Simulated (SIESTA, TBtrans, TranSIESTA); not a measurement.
# Green-function transport: Cu chain with one bond drawn out by 0.3 Å, first of a series, part 2 of 5

How does the conductance change along a series of junctions, the first being Cu chain with one bond drawn out by 0.3 Å? The current runs along the third cell vector; the first and last atoms are layers of the leads.

SIESTA 5.4.2, TranSIESTA 5.4.2 and TBtrans 5.4.2; PBEsol, numerical atomic orbitals (DZP), PseudoDojo norm-conserving files converted to PSML; Green functions with half-infinite leads (the session's first sound run).

So far. Step 2 (One principal layer of the lead): SIESTA lists orbital radii in bohr. The longest on the lead's atoms, 6.25 bohr, is 3.31 Å, so two such orbitals overlap up to 6.62 Å; the nearest atoms of layers two apart are 11.50 Å apart. The projectors of the pseudopotentials let the Hamiltonian reach a little farther than the overlap. Step 3 (Self-consistent junction, 0 V, case stretch 0.3 Å): The open region is not held to a fixed charge; it ends 0.0046 electron under neutrality, which is small.

In doubt: a PseudoDojo file used here is known to give poor structures and forces, which bears on pressures, cells, forces and phonons.

### Step 4. Transmission at zero bias, case stretch 0.3 Å

This step: PBEsol, numerical atomic orbitals (DZP), PseudoDojo norm-conserving files converted to PSML; open system by non-equilibrium Green functions (TBtrans 5.4.2).

With the Hamiltonian fixed, the transmission follows on an energy grid along the real axis; no further self-consistency is needed.

Contents of TBT.fdf:

```
TS.Voltage 0 eV
%block TBT.k
  1 0 0 0.0
  0 1 0 0.0
  0 0 1 0.0
%endblock TBT.k
%block TBT.Contour.line
  from -2.0125 eV to 2.0125 eV
  delta 0.025 eV
  method mid-rule
%endblock TBT.Contour.line
TBT.T.Bulk true
TBT.DOS.Gf true
TBT.T.Eig 3
TBT.Elecs.Eta 0.0001 eV
TBT.DOS.A true
TBT.Current.Orb true
%include DEV.fdf
```

The run is started by

```sh
OMP_NUM_THREADS=1 mpirun -n 4 tbtrans TBT.fdf > s0.tbt0.out
```

The program printed:

```text
[set-up: chosen lines alone; mixer, timer, moment and ruler lines and repeats of a warning are left out throughout]
                           *  WELCOME TO TBtrans  *
reinit: Reading from file TBT.fdf
reinit: System Label: DEV
tbt: Number of transport k-points = 1
tbt: Electronic temperature (reference)             =  300.0000 K
tbt: No applied bias
tbt:           >> Electrodes <<
tbt: >> Left
tbt:   Chemical shift                               =    0.000000 eV
tbt:   Electronic temperature                       =  300.000000 K
tbt:   Electrode self-energy imaginary Eta          =  0.1000E-03 eV
tbt: >> Right
tbt:   Chemical shift                               =    0.000000 eV
tbt:   Electronic temperature                       =  300.000000 K
tbt:   Electrode self-energy imaginary Eta          =  0.1000E-03 eV
ts:              >> TBtrans contour <<
 Left principal cell is perfect!
 Right principal cell is perfect!
Region (4): [A]-device
  [ 5 -- 8 ]
  [ 1 -- 4 ]
  [ 5 -- 6 ]
  [ 9 -- 12 ]
  [ 7 -- 8 ]
Region (3): [TRI] device region
tbt: [memory] sum of electrode and sparse: 828.555 kB
tbt: Estimated file size of DEV.TBT.nc: 2.601 MB
[...]
Currents (ensure entire Fermi function window):
Left -> Right, V [V] / I [A]:  0.00000     V /  0.00000     A
Left -> Right, V [V] / P [W]:  0.00000     V /  0.00000     W
```

It took 2.4 s on 4 MPI ranks of Arm Neoverse V2, shared host; peak memory 0.18 GiB.

This step gave:

```yaml
transmission_at_the_fermi_level: 0.9734
open_channels_of_the_lead: 0.9996
conductance: 1.716 G₀
thermopower: 69.84 μV/K
```

One spin. The transmission by energy, zero at the Fermi level:

| energy (eV) | transmission |
| --- | --- |
| -2.000 | 0.853 |
| -1.900 | 0.867 |
| -1.800 | 0.879 |
| -1.700 | 0.889 |
| -1.600 | 0.898 |
| -1.500 | 0.909 |
| -1.400 | 0.969 |
| -1.300 | 1.11 |
| -1.200 | 1.31 |
| -1.100 | 1.63 |
| -1.000 | 2.01 |
| -0.900 | 2.33 |
| -0.800 | 2.61 |
| -0.700 | 2.85 |
| -0.600 | 3.06 |
| -0.500 | 3.24 |
| -0.400 | 3.49 |
| -0.300 | 3.82 |
| -0.200 | 3.69 |
| -0.100 | 3.85 |
| 0.000 | 0.973 |
| 0.100 | 0.979 |
| 0.200 | 0.983 |
| 0.300 | 0.985 |
| 0.400 | 0.987 |
| 0.500 | 0.988 |
| 0.600 | 0.989 |
| 0.700 | 0.990 |
| 0.800 | 0.991 |
| 0.900 | 0.992 |
| 1.000 | 0.993 |
| 1.100 | 0.994 |
| 1.200 | 0.994 |
| 1.300 | 0.995 |
| 1.400 | 0.996 |
| 1.500 | 0.997 |
| 1.600 | 0.997 |
| 1.700 | 0.998 |
| 1.800 | 0.998 |
| 1.900 | 0.999 |
| 2.000 | 0.999 |

Mulliken DOS an atom, one spin over height of the atomic layer and energy from the Fermi level.

Ten even steps from '_' (0.1 states/eV) to '@' (8.3 states/eV), each cell a mean:
```
________
________
________
________
________
________
________
________
________
________
________
========
==****==
@@====@@
..::::..
..::::..
::::::::
::....::
--....--
..____..
________
________
```
Columns: height of the atomic layer (Å) from 10.3 to 17.6 (not evenly spaced); rows upwards: energy from the Fermi level (eV) from -2 to 2.

One spin. Open channels of the lead against energy, zero at the Fermi level:

| energy (eV) | open channels of the lead |
| --- | --- |
| -2.000 | 1.000 |
| -1.900 | 1.000 |
| -1.800 | 1.000 |
| -1.700 | 1.000 |
| -1.600 | 1.000 |
| -1.500 | 2.99 |
| -1.400 | 3.00 |
| -1.300 | 3.00 |
| -1.200 | 3.00 |
| -1.100 | 3.99 |
| -1.000 | 4.00 |
| -0.900 | 4.00 |
| -0.800 | 4.00 |
| -0.700 | 4.00 |
| -0.600 | 4.00 |
| -0.500 | 5.98 |
| -0.400 | 5.98 |
| -0.300 | 5.98 |
| -0.200 | 4.00 |
| -0.100 | 3.99 |
| 0.000 | 1.000 |
| 0.100 | 1.000 |
| 0.200 | 1.000 |
| 0.300 | 1.000 |
| 0.400 | 1.000 |
| 0.500 | 1.000 |
| 0.600 | 1.000 |
| 0.700 | 1.000 |
| 0.800 | 1.000 |
| 0.900 | 1.000 |
| 1.000 | 1.000 |
| 1.100 | 1.000 |
| 1.200 | 1.000 |
| 1.300 | 1.000 |
| 1.400 | 1.000 |
| 1.500 | 1.000 |
| 1.600 | 1.000 |
| 1.700 | 1.000 |
| 1.800 | 1.000 |
| 1.900 | 1.000 |
| 2.000 | 1.000 |

The eigenchannel transmission by energy, zero at the Fermi level:

| energy (eV) | channel 1 | channel 2 | channel 3 |
| --- | --- | --- | --- |
| -2.000 | 0.853 | 5.2e-11 | 1.8e-13 |
| -1.900 | 0.867 | 5.1e-11 | 5.3e-13 |
| -1.800 | 0.879 | 5.0e-11 | 2.0e-12 |
| -1.700 | 0.889 | 5.0e-11 | 1.3e-11 |
| -1.600 | 0.898 | 2.9e-9 | 2.9e-9 |
| -1.500 | 0.906 | 0.00172 | 0.00172 |
| -1.400 | 0.913 | 0.0280 | 0.0280 |
| -1.300 | 0.921 | 0.0931 | 0.0931 |
| -1.200 | 0.931 | 0.191 | 0.191 |
| -1.100 | 0.954 | 0.306 | 0.306 |
| -1.000 | 0.959 | 0.420 | 0.420 |
| -0.900 | 0.964 | 0.522 | 0.522 |
| -0.800 | 0.968 | 0.610 | 0.610 |
| -0.700 | 0.972 | 0.684 | 0.684 |
| -0.600 | 0.975 | 0.746 | 0.746 |
| -0.500 | 0.979 | 0.800 | 0.800 |
| -0.400 | 0.983 | 0.849 | 0.849 |
| -0.300 | 0.986 | 0.892 | 0.892 |
| -0.200 | 0.990 | 0.931 | 0.931 |
| -0.100 | 0.999 | 0.967 | 0.967 |
| 0.000 | 0.973 | 1.4e-6 | 1.4e-6 |
| 0.100 | 0.979 | 4.7e-9 | 4.7e-9 |
| 0.200 | 0.983 | 4.4e-10 | 4.4e-10 |
| 0.300 | 0.985 | 9.1e-11 | 9.1e-11 |
| 0.400 | 0.987 | 3.5e-11 | 2.8e-11 |
| 0.500 | 0.988 | 3.5e-11 | 1.1e-11 |
| 0.600 | 0.989 | 3.5e-11 | 5.1e-12 |
| 0.700 | 0.990 | 3.5e-11 | 2.7e-12 |
| 0.800 | 0.991 | 3.5e-11 | 1.6e-12 |
| 0.900 | 0.992 | 3.5e-11 | 1.1e-12 |
| 1.000 | 0.993 | 3.4e-11 | 7.8e-13 |
| 1.100 | 0.994 | 3.4e-11 | 6.0e-13 |
| 1.200 | 0.994 | 3.4e-11 | 5.0e-13 |
| 1.300 | 0.995 | 3.4e-11 | 4.4e-13 |
| 1.400 | 0.996 | 3.3e-11 | 4.1e-13 |
| 1.500 | 0.997 | 3.3e-11 | 4.0e-13 |
| 1.600 | 0.997 | 3.3e-11 | 4.2e-13 |
| 1.700 | 0.998 | 3.3e-11 | 4.6e-13 |
| 1.800 | 0.998 | 3.2e-11 | 5.3e-13 |
| 1.900 | 0.999 | 3.2e-11 | 6.5e-13 |
| 2.000 | 0.999 | 3.2e-11 | 8.3e-13 |

The conductance is 1.72 G0. That is a thermal mean; T at the Fermi level itself gives 0.973 G0. By hand: With G0 = 2e²/h = 77.48 µS, G = 1.72 × 77.48 µS = 133 µS, a resistance of 7.52 kΩ.

### Step 5. Self-consistent junction under bias, case stretch 0.3 Å

This step: PBEsol, numerical atomic orbitals (DZP), PseudoDojo norm-conserving files converted to PSML; open system by non-equilibrium Green functions (TranSIESTA 5.4.2).

The lower lead's level is set to +0.25 eV and the upper one's to -0.25 eV. The run starts from the density of the voltage before, since a large jump in bias often fails to converge.

Contents of DEV.fdf:

```
SystemLabel DEV
NumberOfAtoms 12
NumberOfSpecies 1
%block ChemicalSpeciesLabel
  1 29 Cu
%endblock ChemicalSpeciesLabel
LatticeConstant 1.0 Ang
%block LatticeVectors
  9.000000 0.000000 0.000000
  0.000000 9.000000 0.000000
  0.000000 0.000000 27.900000
%endblock LatticeVectors
AtomicCoordinatesFormat Ang
%block AtomicCoordinatesAndAtomicSpecies
  4.500000 4.500000 1.150000 1
  4.500000 4.500000 3.450000 1
  4.500000 4.500000 5.750000 1
  4.500000 4.500000 8.050000 1
  4.500000 4.500000 10.350000 1
  4.500000 4.500000 12.650000 1
  4.500000 4.500000 15.250000 1
  4.500000 4.500000 17.550000 1
  4.500000 4.500000 19.850000 1
  4.500000 4.500000 22.150000 1
  4.500000 4.500000 24.450000 1
  4.500000 4.500000 26.750000 1
%endblock AtomicCoordinatesAndAtomicSpecies
XC.Functional GGA
XC.Authors PBEsol
PAO.BasisSize DZP
PAO.EnergyShift 0.01 Ry
PAO.SplitNorm 0.15
Mesh.Cutoff 300 Ry
ElectronicTemperature 300 K
Spin non-polarized
MaxSCFIterations 120
SCF.MustConverge true
SCF.DM.Tolerance 0.002
SCF.H.Tolerance 0.03 eV
TS.SCF.DM.Tolerance 0.0001
TS.SCF.H.Tolerance 3.675e-04 Ry
SCF.Mixer.Method Pulay
SCF.Mixer.Weight 0.1
SCF.Mixer.History 4
WriteMullikenPop 1
%block kgrid.MonkhorstPack
  1 0 0 0.0
  0 1 0 0.0
  0 0 6 0.0
%endblock kgrid.MonkhorstPack
%block TS.Elecs
  Left
  Right
%endblock TS.Elecs
%block TS.Elec.Left
  HS ELEC.TSHS
  DM-init bulk
  chemical-potential Left
  semi-inf-direction -A3
  electrode-position 1
  bulk true
  Eta 0.0001 eV
  Out-of-core true
  tbt.Out-of-core false
%endblock TS.Elec.Left
%block TS.Elec.Right
  HS ELEC.TSHS
  DM-init bulk
  chemical-potential Right
  semi-inf-direction +A3
  electrode-position end -1
  bulk true
  Eta 0.0001 eV
  Out-of-core true
  tbt.Out-of-core false
%endblock TS.Elec.Right
%block TS.ChemPots
  Left
  Right
%endblock TS.ChemPots
%block TS.ChemPot.Left
  mu V/2
  contour.eq
    begin
      C-Left
      T-Left
    end
%endblock TS.ChemPot.Left
%block TS.Contour.C-Left
  part circle
  from -130.0 eV + V/2 to -10 kT + V/2
  points 40
  method g-legendre
%endblock TS.Contour.C-Left
%block TS.Contour.T-Left
  part tail
  from prev to inf
  points 10
  method g-fermi
%endblock TS.Contour.T-Left
%block TS.ChemPot.Right
  mu -V/2
  contour.eq
    begin
      C-Right
      T-Right
    end
%endblock TS.ChemPot.Right
%block TS.Contour.C-Right
  part circle
  from -130.0 eV - V/2 to -10 kT - V/2
  points 40
  method g-legendre
%endblock TS.Contour.C-Right
%block TS.Contour.T-Right
  part tail
  from prev to inf
  points 10
  method g-fermi
%endblock TS.Contour.T-Right
TS.Elecs.Neglect.Principal true
TS.Contours.Eq.Pole 2.5 eV
%block TS.Contours.nEq
  neq
%endblock TS.Contours.nEq
%block TS.Contour.nEq.neq
  part line
  from -|V|/2 - 5 kT to |V|/2 + 5 kT
  delta 0.02 eV
  method mid-rule
%endblock TS.Contour.nEq.neq
SaveElectrostaticPotential true
DM.UseSaveDM true
SolutionMethod transiesta
TS.Voltage 0.5 eV
TS.SCF.dQ.Converge false
TS.Contours.nEq.Eta 0.005 eV
```

The run is started by

```sh
OMP_NUM_THREADS=1 mpirun -n 4 siesta DEV.fdf > s0.scf0.5.out
```

The program printed:

```text
[set-up: chosen lines alone; mixer, timer, moment and ruler lines and repeats of a warning are left out throughout]
                           *  WELCOME TO SIESTA  *
reinit: Reading from file DEV.fdf
reinit: System Label: DEV
Semicore shell(s) with  8 electrons included in the valence for Cu
# WARNING: This information might be incomplete!
siesta: System type = chain
initatomlists: Number of atoms, orbitals, and projectors:     12   228   216
redata: Spin configuration                          = none
redata: Mesh Cutoff                                 =   300.0000 Ry
redata: Max. number of SCF Iter                     =      120
Total number of electrons:   228.000000
siesta: k-grid: Number of k-points = 4
ts: Voltage                                         =    0.5000 Volts
ts: Electronic temperature                          =  300.000000 K
ts: Solution method                                 =    BTD
ts:           >> Electrodes <<
ts: >> Left
ts:   Semi-infinite direction for electrode         = negative wrt. E3
ts:   Chemical shift                                =    0.250000 eV
ts:   Electronic temperature                        =  300.000000 K
ts:   Bulk H, S in electrode region                 =    T
ts: >> Right
ts:   Semi-infinite direction for electrode         = positive wrt. E3
ts:   Chemical shift                                =   -0.250000 eV
ts:   Electronic temperature                        =  300.000000 K
ts:   Bulk H, S in electrode region                 =    T
ts:            >> Residual contour <<
ts:    Number of poles                              =   16
ts:    Number of poles                              =   16
ts:          >> Equilibrium contour <<
ts:         >> non-Equilibrium contour <<
 Left principal cell is perfect!
 Right principal cell is perfect!
Attempting to read DM, EDM from TSDE file... Succeeded...
                     *  WELCOME TO TRANSIESTA  *
InitMesh: MESH = 96 x 96 x 300 = 2764800
InitMesh: Mesh cutoff (required, used) =   300.000   314.456 Ry
[...]
transiesta: Charge distribution, target =    228.00000
Total charge                  [Q]  :    227.99571
Device                        [D]  :     75.53651
Left                          [E1] :    75.54607
Left                 / device [C1] :     0.45657
Right                         [E2] :    75.54607
Right                / device [C2] :     0.45657
Other                         [O]  :      0.45393
Excess charge                [dQ]  : -4.29206E-03
ts-q:         D        E1        C1        E2        C2         dQ
ts-q:    75.724    75.546     0.477    75.546     0.387  0.135E+00
[...]
iscf     Eharris(eV)        E_KS(eV)     FreeEng(eV)     dDmax    Ef(eV) dHmax(eV)
ts-scf:    1   -73534.373708   -73534.671066   -73534.671066  0.102507 -4.197102  2.883733
ts-q:    75.217    75.546     0.448    75.546     0.407 -0.382E+00
ts-scf:    2   -73527.821525   -73531.959349   -73531.959349  0.173803 -4.197102  4.677988
ts-q:    75.651    75.546     0.461    75.546     0.428  0.857E-01
ts-scf:    3   -73537.075886   -73534.858805   -73534.858805  0.114318 -4.197102  1.370087
ts-q:    75.583    75.546     0.460    75.546     0.425  0.147E-01
ts-scf:    4   -73534.262503   -73534.570822   -73534.570822  0.020311 -4.197102  0.598875
ts-q:    75.508    75.546     0.457    75.546     0.438 -0.509E-01
ts-scf:    5   -73534.258133   -73534.432659   -73534.432659  0.014527 -4.197102  0.436513
ts-q:    75.550    75.546     0.458    75.546     0.439 -0.695E-02
ts-scf:    6   -73534.867000   -73534.649812   -73534.649812  0.011126 -4.197102  0.090076
ts-q:    75.547    75.546     0.458    75.546     0.439 -0.107E-01
ts-scf:    7   -73534.601601   -73534.626111   -73534.626111  0.002185 -4.197102  0.025108
ts-q:    75.549    75.546     0.457    75.546     0.439 -0.821E-02
ts-scf:    8   -73534.633141   -73534.629483   -73534.629483  0.001265 -4.197102  0.041947
ts-q:    75.549    75.546     0.457    75.546     0.439 -0.946E-02
ts-scf:    9   -73534.573136   -73534.601398   -73534.601398  0.002289 -4.197102  0.017389
ts-q:    75.549    75.546     0.456    75.546     0.439 -0.981E-02
ts-scf:   10   -73534.591857   -73534.596644   -73534.596644  0.000835 -4.197102  0.011164
ts-q:    75.548    75.546     0.456    75.546     0.439 -0.987E-02
ts-scf:   11   -73534.596874   -73534.596770   -73534.596770  0.000223 -4.197102  0.009115
ts-q:    75.548    75.546     0.456    75.546     0.439 -0.100E-01
ts-scf:   12   -73534.594765   -73534.595778   -73534.595778  0.000587 -4.197102  0.004689
ts-q:    75.548    75.546     0.456    75.546     0.439 -0.101E-01
ts-scf:   13   -73534.600303   -73534.598045   -73534.598045  0.000447 -4.197102  0.002777
ts-q:    75.548    75.546     0.456    75.546     0.439 -0.101E-01
ts-scf:   14   -73534.602789   -73534.600413   -73534.600413  0.000137 -4.197102  0.001679
ts-q:    75.548    75.546     0.456    75.546     0.439 -0.101E-01
ts-scf:   15   -73534.600868   -73534.600644   -73534.600644  0.000046 -4.197102  0.001135
SCF Convergence by DM+H criterion
max |DM_out - DM_in|         :     0.0000460801
max |H_out - H_in|      (eV) :     0.0011352568
     Q(TS) - Q(dev)          :    -0.0101079853
SCF cycle converged after 15 iterations
[...]
siesta: E_KS(eV) =           -61807.7789
[...]
Max    0.887387    constrained
[...]
Max    0.841256    constrained
[...]
transiesta: Charge distribution, target =    228.00000
Total charge                  [Q]  :    227.98989
Device                        [D]  :     75.54805
Left                          [E1] :    75.54607
Left                 / device [C1] :     0.45634
Right                         [E2] :    75.54607
Right                / device [C2] :     0.43943
Other                         [O]  :      0.45393
Excess charge                [dQ]  : -1.01080E-02
[...]
siesta: Final energy (eV):
siesta:  Band Struct. =   -8568.386542
siesta:       Kinetic =   28581.428275
siesta:       Hartree =   51881.744695
siesta:         Edftu =       0.000000
siesta:       Eso     =       0.000000
siesta:    Ext. field =       0.000000
siesta:         Exch. =   -7141.690712
siesta:         Corr. =    -404.093472
siesta:     Bulk bias =       0.000000
siesta:   Exch.-corr. =   -7545.784184
siesta:  Ion-electron = -133080.821914
siesta:       Ion-ion =   -1644.345736
siesta:       Ekinion =       0.000000
siesta: D3 dispersion =       0.000000
siesta:         Total =  -61807.778864
ts:         E-dN  =      16.653494
ts:     Band Stru =   -2844.975313
ts:       Kinetic =    9534.991305
ts:      Ion-elec = -125761.206724
ts:         Total =  -73534.600644
siesta:         Fermi =      -4.197102
siesta: Atomic forces (eV/Ang):
siesta:      1   -0.000000   -0.000000   -0.178905
siesta:      2   -0.000000   -0.000000   -0.012016
siesta:      3   -0.000000   -0.000000    0.213061
siesta:      4   -0.000000   -0.000000    0.191198
siesta:      5   -0.000000   -0.000000   -0.380421
siesta:      6   -0.000000   -0.000000    0.302690
siesta:      7   -0.000000   -0.000000   -0.295421
siesta:      8   -0.000000   -0.000000   -0.841256
siesta:      9   -0.000000   -0.000000    0.887387
siesta:     10   -0.000000   -0.000000    0.070366
siesta:     11   -0.000000   -0.000000    0.024605
siesta:     12   -0.000000   -0.000000   -0.167040
siesta: ----------------------------------------
siesta:    Tot   -0.000000   -0.000000   -0.185753
[...]
WARNING: BASIS_ENTHALPY and BASIS_HARRIS_ENTHALPY files are deprecated. They will be removed in future releases.
[...]
Mulliken Atomic Populations:
Atom #   charge [q] valence [e]  Species
     1    -0.000000   19.000000  Cu
     2     0.000000   19.000000  Cu
     3    -0.001272   19.001272  Cu
     4     0.000067   18.999933  Cu
     5    -0.032056   19.032056  Cu
     6     0.029341   18.970659  Cu
     7     0.060043   18.939957  Cu
     8    -0.053267   19.053267  Cu
     9     0.006516   18.993484  Cu
    10     0.000736   18.999264  Cu
    11    -0.000000   19.000000  Cu
    12     0.000000   19.000000  Cu
--------------------
 Total     0.010108
[...]
dhscf: Vacuum level (max, mean) =    0.342079    0.069612 eV
[...]
Job completed
Job completed
```

Elapsed: 11 s, on 4 MPI ranks; peak memory 0.96 GiB.

This step gave:

| Property | Result |
| --- | --- |
| excess charge of the open region | -0.0101 e |

Electrostatic, mean over the points within 1.5 Å of the atoms' projections. The potential energy less that at 0 V, bias 0.5 V by z:

z (Å), potential energy less that at 0 V, bias 0.5 V (eV) and a bar from the least value:
```
        0      0.250 ##############################
        1      0.240 #############################
        2      0.230 #############################
        3      0.219 ############################
        4      0.209 ############################
        5      0.199 ###########################
        6      0.193 ###########################
        7      0.194 ###########################
        8      0.210 ############################
        9      0.201 ###########################
       10      0.148 ########################
       11      0.094 #####################
       12      0.109 ######################
       13      0.102 #####################
       14      0.025 #################
       15     -0.044 #############
       16     -0.013 ##############
       17      0.042 ##################
       18     -0.061 ############
       19     -0.249 #
       20     -0.258 
       21     -0.226 ##
       22     -0.215 ###
       23     -0.215 ###
       24     -0.219 ##
       25     -0.226 ##
       26     -0.234 #
       27     -0.243 #
```

The open region is not held to a fixed charge; it ends 0.010 electron under neutrality, which is small. Over a third of the bias falls in the electrode layers or within 2 Å of them; a longer scattering region was not tried.

(Continued in part 3 of 5.)

[Logs are printed without paths, hosts, clocks, repeated set-up lines and the standing remarks that a program may print on its own settings, such as how far it seeks lower states.]

[Hosts, paths, dates, database ids (printed as entryN), source tags and the programs' standing remarks are cut or masked in the printed files.]

[The hand estimate by Mott's formula is printed only where it lies within 25 % of the full integral.]
